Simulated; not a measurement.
# Simulated STM of V(100)-c(2x2)-Na, hollow site, part 2 of 2

Aim: Tersoff-Hamann images and vacuum spectra of V(100)-c(2x2)-Na, hollow site.

Plane-wave DFT, PBE, built-in PAW (the session's first sound run).

So far, work function, upper face (eV): step 2 (relaxing the slab) 2.29; step 3 (band densities for the images) 2.28.

### Step 4. The same run with other settings

A run with a changed input: it repeats the earlier run that gave the images with kpoints.mp_grid.grid from [14, 14, 1] to [4, 4, 1]; its output block differs too.

File input.yaml:

```yaml
crystal:
  lattice:
    - [4.2709249584, 0.0, 0.0]
    - [0.0, 4.2709249584, 0.0]
    - [0.0, 0.0, 25.4941686984]
  atoms:
    - { symbol: V, position: [0.0, 0.0, 0.3334095769] }
    - { symbol: V, position: [0.5, 0.5, 0.3334095769] }
    - { symbol: V, position: [0.0, 0.5, 0.3926388077] }
    - { symbol: V, position: [0.5, 0.0, 0.3926388077] }
    - { symbol: V, position: [0.0, 0.0, 0.4499213821] }
    - { symbol: V, position: [0.5, 0.5, 0.4499213821] }
    - { symbol: V, position: [0.0, 0.5, 0.5096596704] }
    - { symbol: V, position: [0.5, 0.0, 0.5100969323] }
    - { symbol: V, position: [0.0, 0.0, 0.5598712488] }
    - { symbol: V, position: [0.5, 0.5, 0.5598712488] }
    - { symbol: Na, position: [0.5, 0.0, 0.6591277303] }
kpoints:
  mp_grid: { grid: [4, 4, 1] }
hamiltonian:
  xc: pbe
scf:
  occupations: { method: fermi_dirac, width: 0.05 }
  convergence: { dr2_threshold: 1.0e-09 }
  n_extra_bands: 23
efield:
  axis: 3
  dipole_correction: true
  ramp_position: 0.97
  ramp_width: 0.06
output:
  band_densities: [{ e_range: [-0.5, 0] }, { e_range: [0, 0.5] }]
  write_potential: true
  write_density: true
  volumetric_format: npy
```

Run with:

```sh
$ dft run input.yaml --threads 4 --pin off --max-ram 6144MiB --backend cpu --events-out ev --progress --plain --runs-dir out
```

Run time: 7.1 s. Hardware: 4 threads of Intel Xeon Platinum 8559C (Emerald Rapids), shared host; peak memory 1.2 GiB.

```csv
quantity,this run,earlier run,difference
"work function, upper face (eV)",2.177,2.280,-0.10
"work function, lower face (eV)",3.852,3.867,-0.016
dipole along the normal (e·Å),0.1688,0.1600,0.0088
decay constant at -0.5 V (Å⁻¹),0.7852,0.8096,-0.024
"corrugation at -0.5 V, setpoint from 3.5 Å (Å)",0.2050,0.2053,-2.3e-4
decay constant at +0.5 V (Å⁻¹),0.7759,0.7371,0.039
"corrugation at +0.5 V, setpoint from 3.5 Å (Å)",0.2274,0.2503,-0.023
```

What moves beyond 0.01 in its unit (for the dipole 0.5 % and 5e-5 e·Å, for corrugations under 0.1 Å a tenth of their size): dipole along the normal (+0.00882 e·Å), work function, upper face (-0.103 eV), decay constant at +0.5 V (+0.0388 Å⁻¹), decay constant at -0.5 V (-0.0244 Å⁻¹) and corrugation at +0.5 V, setpoint from 3.5 Å (-0.0229 Å), among others.

The change shows in the results, which are not taken further.

### Step 5. A changed input: crystal.symmetry = {"detect": false}

Another changed input: it repeats the earlier run that gave the images with crystal.symmetry to detect: false; its output block differs too.

Changes to input.yaml since step 4:

```diff
@@ -17,4 +17,5 @@
     - { symbol: Na, position: [0.5, 0.0, 0.6591277303] }
+  symmetry: { detect: false }
 kpoints:
-  mp_grid: { grid: [4, 4, 1] }
+  mp_grid: { grid: [14, 14, 1] }
 hamiltonian:
```

It took 95 s on 4 threads; peak memory 4.3 GiB; 6.3 min of CPU time.

Tip height over the top atom over a1 and a2. Constant current at the density 1.297e-04 e/Å^3, sample bias -0.5 V.

Values in Å, 12 rows by 16 columns, each cell a mean:
```
3.49 3.50 3.51 3.53 3.55 3.57 3.58 3.59 3.59 3.58 3.57 3.56 3.54 3.52 3.51 3.50
3.48 3.49 3.50 3.52 3.53 3.55 3.57 3.57 3.58 3.57 3.56 3.54 3.53 3.51 3.49 3.48
3.45 3.46 3.47 3.49 3.51 3.53 3.54 3.55 3.55 3.55 3.54 3.52 3.50 3.48 3.47 3.46
3.43 3.43 3.45 3.47 3.49 3.50 3.52 3.53 3.53 3.52 3.51 3.50 3.48 3.46 3.44 3.43
3.40 3.41 3.42 3.44 3.46 3.48 3.50 3.51 3.51 3.50 3.49 3.47 3.45 3.43 3.42 3.41
3.39 3.40 3.41 3.43 3.45 3.47 3.49 3.50 3.50 3.49 3.48 3.46 3.44 3.42 3.40 3.39
3.39 3.40 3.42 3.43 3.46 3.47 3.49 3.50 3.50 3.50 3.48 3.47 3.45 3.43 3.41 3.40
3.41 3.42 3.43 3.45 3.47 3.49 3.50 3.51 3.52 3.51 3.50 3.48 3.46 3.44 3.42 3.41
3.44 3.44 3.46 3.48 3.50 3.51 3.53 3.54 3.54 3.53 3.52 3.51 3.49 3.47 3.45 3.44
3.46 3.47 3.48 3.50 3.52 3.54 3.55 3.56 3.56 3.56 3.55 3.53 3.51 3.49 3.48 3.47
3.49 3.49 3.51 3.52 3.54 3.56 3.57 3.58 3.58 3.58 3.57 3.55 3.53 3.51 3.50 3.49
3.50 3.50 3.51 3.53 3.55 3.57 3.58 3.59 3.59 3.59 3.58 3.56 3.54 3.52 3.51 3.50
```
Columns: a1 from 0 to 0.967; rows upwards: a2 from 0 to 0.967.

Tip height over the top atom over a1 and a2. Constant current at the density 1.782e-04 e/Å^3, sample bias +0.5 V.

Values in Å, 12 rows by 16 columns, each cell a mean:
```
3.49 3.50 3.51 3.54 3.56 3.58 3.59 3.60 3.61 3.60 3.59 3.57 3.55 3.53 3.51 3.50
3.47 3.48 3.50 3.52 3.54 3.56 3.58 3.59 3.59 3.59 3.57 3.55 3.53 3.51 3.49 3.48
3.44 3.45 3.47 3.49 3.51 3.53 3.55 3.56 3.56 3.56 3.54 3.53 3.50 3.48 3.46 3.45
3.41 3.42 3.44 3.46 3.48 3.51 3.52 3.53 3.54 3.53 3.52 3.50 3.47 3.45 3.43 3.41
3.38 3.39 3.41 3.43 3.46 3.48 3.50 3.51 3.51 3.50 3.49 3.47 3.44 3.42 3.40 3.38
3.36 3.37 3.39 3.42 3.44 3.47 3.48 3.50 3.50 3.49 3.48 3.45 3.43 3.40 3.38 3.37
3.37 3.38 3.40 3.42 3.45 3.47 3.49 3.50 3.50 3.49 3.48 3.46 3.43 3.41 3.39 3.37
3.39 3.40 3.42 3.44 3.46 3.49 3.51 3.52 3.52 3.51 3.50 3.48 3.45 3.43 3.41 3.39
3.42 3.43 3.45 3.47 3.50 3.52 3.53 3.55 3.55 3.54 3.53 3.51 3.48 3.46 3.44 3.43
3.46 3.46 3.48 3.50 3.53 3.55 3.56 3.57 3.58 3.57 3.56 3.54 3.51 3.49 3.47 3.46
3.48 3.49 3.51 3.53 3.55 3.57 3.59 3.60 3.60 3.59 3.58 3.56 3.54 3.52 3.50 3.49
3.50 3.50 3.52 3.54 3.56 3.58 3.60 3.61 3.61 3.60 3.59 3.57 3.55 3.53 3.51 3.50
```
Columns: a1 from 0 to 0.967; rows upwards: a2 from 0 to 0.967.

```csv
quantity,this run,earlier run,difference
"work function, upper face (eV)",2.280,2.280,-1.4e-8
"work function, lower face (eV)",3.867,3.867,-1.9e-6
dipole along the normal (e·Å),0.1600,0.1600,-1.9e-7
decay constant at -0.5 V (Å⁻¹),0.8096,0.8096,-1.5e-7
"corrugation at -0.5 V, setpoint from 3.5 Å (Å)",0.2053,0.2053,6.9e-8
decay constant at +0.5 V (Å⁻¹),0.7371,0.7371,2.4e-6
"corrugation at +0.5 V, setpoint from 3.5 Å (Å)",0.2503,0.2503,-4.8e-7
```

Nothing in the table moves by 0.01 in its unit (for the dipole 0.5 % and 5e-5 e·Å).

### Step 6. Results

* work function: 2.28 eV
* filled states, sample bias -0.1 V, setpoint the mean density at 3.5 Å: corrugation 0.24 Å, highest over Na
* filled states, sample bias -0.5 V, setpoint the mean density at 3.5 Å: corrugation 0.21 Å, highest over Na
* filled states, sample bias -1 V, setpoint the mean density at 3.5 Å: corrugation 0.20 Å, highest over Na
* empty states, sample bias +0.1 V, setpoint the mean density at 3.5 Å: corrugation 0.23 Å, highest over Na
* empty states, sample bias +0.5 V, setpoint the mean density at 3.5 Å: corrugation 0.25 Å, highest over Na
* empty states, sample bias +1 V, setpoint the mean density at 3.5 Å: corrugation 0.25 Å, highest over Na

In words: The bright spots lie over Na in the filled states and over Na in the empty states, with corrugations from 0.20 to 0.25 Å. Between 3 and 5 Å the density falls as exp(−2κz) with κ from 0.55 to 0.83 Å⁻¹, so the current drops by a factor of 3.0 to 5.2 per ångström. Windows of 0.1 eV or less hold few states of the mesh, so their images are sensitive to sampling. The Tersoff-Hamann model takes an s-wave tip and leaves out forces between tip and sample. The in-plane cell was held at the value typed in, not relaxed. The main runs have no spin polarisation; a magnetic state could lie lower and would change these results.

[Logs are printed without paths, hosts, clocks, repeated set-up lines and the standing remarks that a program may print on its own settings, such as how far it seeks lower states.]

[Hosts, paths, dates, database ids (printed as entryN), source tags and the programs' standing remarks are cut or masked in the printed files.]
